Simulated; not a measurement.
# CaO/NaH: short-period superlattices, part 5 of 5

How do the layer thicknesses change the gap of CaO/NaH? The crystals are CaO rock salt(001) and NaH rock salt(001), on a common net of side 3.419 Å (+0.1 % and -0.1 % against typed lattice constants near PBE's). Layer spacings come from each crystal relaxed along the normal on that net, and the joins take the mean spacing. The stacks are then relaxed. The first steps treat the bulk crystals alone. LDA has lattice constants of its own, so the true strain differs.

LDA DFT, plane waves, PAW files (the session's first sound run).

So far, gap on path (eV): step 3 (the bulk crystal and its band edges, strain 0.0011, crystal CaO rock salt(001)) 3.32; step 5 (the bulk crystal and its band edges, strain -0.001, crystal NaH rock salt(001)) 3.45; step 7 (band edges of the superlattice, atomic layers of each crystal 4×4) 3.42; step 10 (band edges of the superlattice, atomic layers of each crystal 4×2) 3.43; step 13 (band edges of the superlattice, atomic layers of each crystal 2×4) 3.76.

### 15. A repeat with changed settings: basis.ecutwfc = "450 eV" and basis.ecutrho_ratio = 9

This step: LDA DFT, plane waves, PAW files; complex bands by layer matching along the plane's normal; changed: basis.ecutwfc = "450 eV", basis.ecutrho_ratio = 9.

This run repeats an earlier one, its twin (the minibands run), with two settings changed (basis.ecutwfc, basis.ecutrho_ratio; files written aside). It is meant to test whether the cutoff is converged and whether the cutoff of the density is converged.

input.yaml

```yaml
crystal:
  lattice:
    - [3.419, 0.0, 0.0]
    - [0.0, 3.419, 0.0]
    - [0.0, 0.0, 13.8934518953]
  atoms:
    - { symbol: O, position: [0.0, 0.0, 0.0020695188] }
    - { symbol: Ca, position: [0.5, 0.5, 0.0016799822] }
    - { symbol: O, position: [0.5, 0.5, 0.1652622867] }
    - { symbol: Ca, position: [0.0, 0.0, 0.1656518234] }
    - { symbol: H, position: [0.0, 0.0, 0.3361153102] }
    - { symbol: Na, position: [0.5, 0.5, 0.3338625486] }
    - { symbol: H, position: [0.5, 0.5, 0.5003148996] }
    - { symbol: Na, position: [0.0, 0.0, 0.5010563666] }
    - { symbol: H, position: [0.0, 0.0, 0.6670169059] }
    - { symbol: Na, position: [0.5, 0.5, 0.6662754389] }
    - { symbol: H, position: [0.5, 0.5, 0.8312164954] }
    - { symbol: Na, position: [0.0, 0.0, 0.833469257] }
kpoints:
  mp_grid: { grid: [8, 8, 2] }
scf:
  occupations: { method: fixed }
  max_iter: 120
hamiltonian:
  xc: lda
output:
  eigenvalues: true
  transmission:
    leads: [[0, 0]]
    kpoints: [[0.0, 0.0], [0.5, 0.0]]
    e_range: [-1.5, 5.26]
    de: 0.1
basis:
  ecutwfc: "450 eV"
  ecutrho_ratio: 9
```

Launch:

```
$ dft run input.yaml --threads 4 --pin off --max-ram 10240MiB --backend cpu --events-out ev --progress --plain --runs-dir out
```

Numbers of over 12 decimals in the logs are rounded to 6 here.

Output:

```text
[...]
Crystal: 12 atoms, lattice volume = 162.408 Å³
Basis set: ecut = 450 eV, 3525 PW (Γ)
Bands: 48, of which v1, the nominal top of the filled ones, is band 36 counted from 1 (35 counted from 0)
Symmetry: 16 space group operations
[...]
k-points: 30 of 128
[...]
SCF iter   1: F=—  HF=-10593.734082 eV  |F-HF|=—  |Δ(HF+E_count)|=         —  Δρ=1.36e-2  dr2=2.72e-1  ethr=1.77e-3  ⟨swp⟩=5.1  Hψ=5432  notcnv=0  defer=255
[...]
SCF iter   7: F=-10593.634767 eV  HF=-10593.634767 eV  |F-HF|=4.99e-9  |Δ(HF+E_count)|=   1.35e-7  Δρ=3.79e-6  dr2=1.22e-8  ethr=1.39e-10  ⟨swp⟩=12.8  Hψ=7060  notcnv=0
SCF 1 converged in 7 iterations: F = -10593.634767 eV  dr2 = 1.22e-8
[...]
transmission: 19 of 38 steps passed
transmission: 38 of 38 steps passed
SCF converged after 7 iterations
Free energy (F): -10593.634767 eV
[...]
Internal energy: -10593.634767 eV  (E = F + TS)
E sigma→0 (E₀):  -10593.634767 eV
Fermi energy:    3.132259 eV
[...]
--- Band table (eV; the first three rows and the last of 30) ---
  k-point 0: bands = [... 32 lower, 2.7116, 2.9427, 2.9427, 3.1323, 6.8935, 7.8178, 8.3846, 8.9857, ... 8 higher]
  k-point 1: bands = [... 32 lower, 2.7116, 2.7811, 2.9427, 2.9427, 6.8935, 8.2027, 8.3845, 8.4154, ... 8 higher]
  k-point 2: bands = [... 32 lower, 2.5805, 2.6439, 2.7780, 3.1193, 7.2971, 8.0819, 8.6511, 9.1856, ... 8 higher]
  k-point 29: bands = [... 32 lower, 2.9616, 2.9616, 3.0702, 3.0702, 6.9818, 6.9818, 7.5941, 7.5941, ... 8 higher]
--- Transmission ---
  basis      : 109 plane waves across, 19 finite elements along
  points     : 2, as listed
[...]
channels       : 0.000000e0 a spin
[...]
slowest decay  : 0.3182 /Å at (0.0000, 0.0000)
```

The job ended after 9.8 s (4 threads of Arm Neoverse V1, shared host; peak memory 0.65 GiB).

This step gave:

| Property | Result |
| --- | --- |
| free energy | -10593.6348 eV |
| decay constant at the filling level, slowest listed point | 0.3182 Å⁻¹ |

Lower lead, k parallel (0, 0); values up to 1.297 1/Å, a degenerate pair printed once or twice; energies at which all values exceed this have no row. The Im kz of the slowest decaying states by energy, zero at the highest filled level on the SCF mesh:

```
energy (eV)  decay 1 (Å⁻¹)  decay 2 (Å⁻¹)  decay 3 (Å⁻¹)  decay 4 (Å⁻¹)
     -1.500          0.183          0.755              -              -
     -1.000          0.871              -              -              -
     -0.500         0.0191          0.905              -              -
      0.000        0.00615          0.915              -              -
      0.500          0.209          0.914              -              -
      1.000          0.272          0.908           1.29              -
      1.500          0.305          0.898           1.23              -
      2.000          0.320          0.884           1.16              -
      2.500          0.321          0.868           1.09              -
      3.000          0.307          0.850          0.995              -
      3.500          0.279          0.830          0.857           1.26
      4.000          0.228          0.782          0.808           1.19
      4.500          0.128          0.780          0.784           1.11
      5.000          0.690          0.760           1.03           1.28
```

Lower lead, k parallel (0.5, 0); values up to 1.297 1/Å, a degenerate pair printed once or twice; energies at which all values exceed this have no row. Im kz of the slowest decaying states against energy, zero at the highest filled level on the SCF mesh:

```
energy (eV)  decay 1 (Å⁻¹)  decay 2 (Å⁻¹)  decay 3 (Å⁻¹)  decay 4 (Å⁻¹)
    -1.5000          0.505          0.505           1.18           1.18
    -1.3000           0.09         0.0901              -              -
    -1.0000         0.0560              -              -              -
    -0.8000          0.152          0.152              -              -
    -0.5000          0.303              -              -              -
    -0.3000          0.348              -              -              -
     0.0000          0.390              -              -              -
     0.2000          0.408              -              -              -
     0.5000          0.425              -              -              -
     0.7000          0.431          0.431              -              -
     1.0000          0.435              -              -              -
     1.2000          0.434              -              -              -
     1.5000          0.429              -              -              -
     1.7000          0.423              -              -              -
     2.0000          0.409           1.29              -              -
     2.2000          0.397           1.28              -              -
     2.5000          0.375           1.26              -              -
     2.7000          0.356           1.25              -              -
     3.0000          0.322           1.23              -              -
     3.2000          0.293           1.21              -              -
     3.5000          0.233           1.19              -              -
     3.7000          0.171           1.18              -              -
     4.0000         0.0122           1.16              -              -
     4.2000          0.122           1.14              -              -
     4.5000          0.122           1.12              -              -
     4.7000         0.0780           1.10              -              -
     5.0000           1.08              -              -              -
```

The least decay constant is 0.318 Å⁻¹ against 0.318 Å⁻¹ in the twin: no change within 1 %.

### 16. Outcome

| Item | Value |
| --- | --- |
| gap, 4+4 layers | 3.42 eV |
| gap, 4+2 layers | 3.43 eV |
| gap, 2+4 layers | 3.76 eV |
| least decay at +1.74 eV, listed points, 4+4 layers | 0.310 Å⁻¹ |
| least decay at +1.74 eV, listed points, 4+2 layers | 0.303 Å⁻¹ |
| least decay at +1.90 eV, listed points, 2+4 layers | 0.318 Å⁻¹ |

In words: The gap is smallest for 4+4 layers and largest for 2+4, a spread of 0.34 eV (3.42 to 3.76 eV). Only the first crystal's layer differs between these two. Thickening the second crystal alone, from 2 to 4 planes, takes the gap from 3.43 to 3.42 eV. A semilocal functional narrows gaps.

[Logs are printed without paths, hosts, clocks, repeated set-up lines and the standing remarks that a program may print on its own settings, such as how far it seeks lower states.]

[Hosts, paths, dates, database ids (printed as entryN), source tags and the programs' standing remarks are cut or masked in the printed files.]
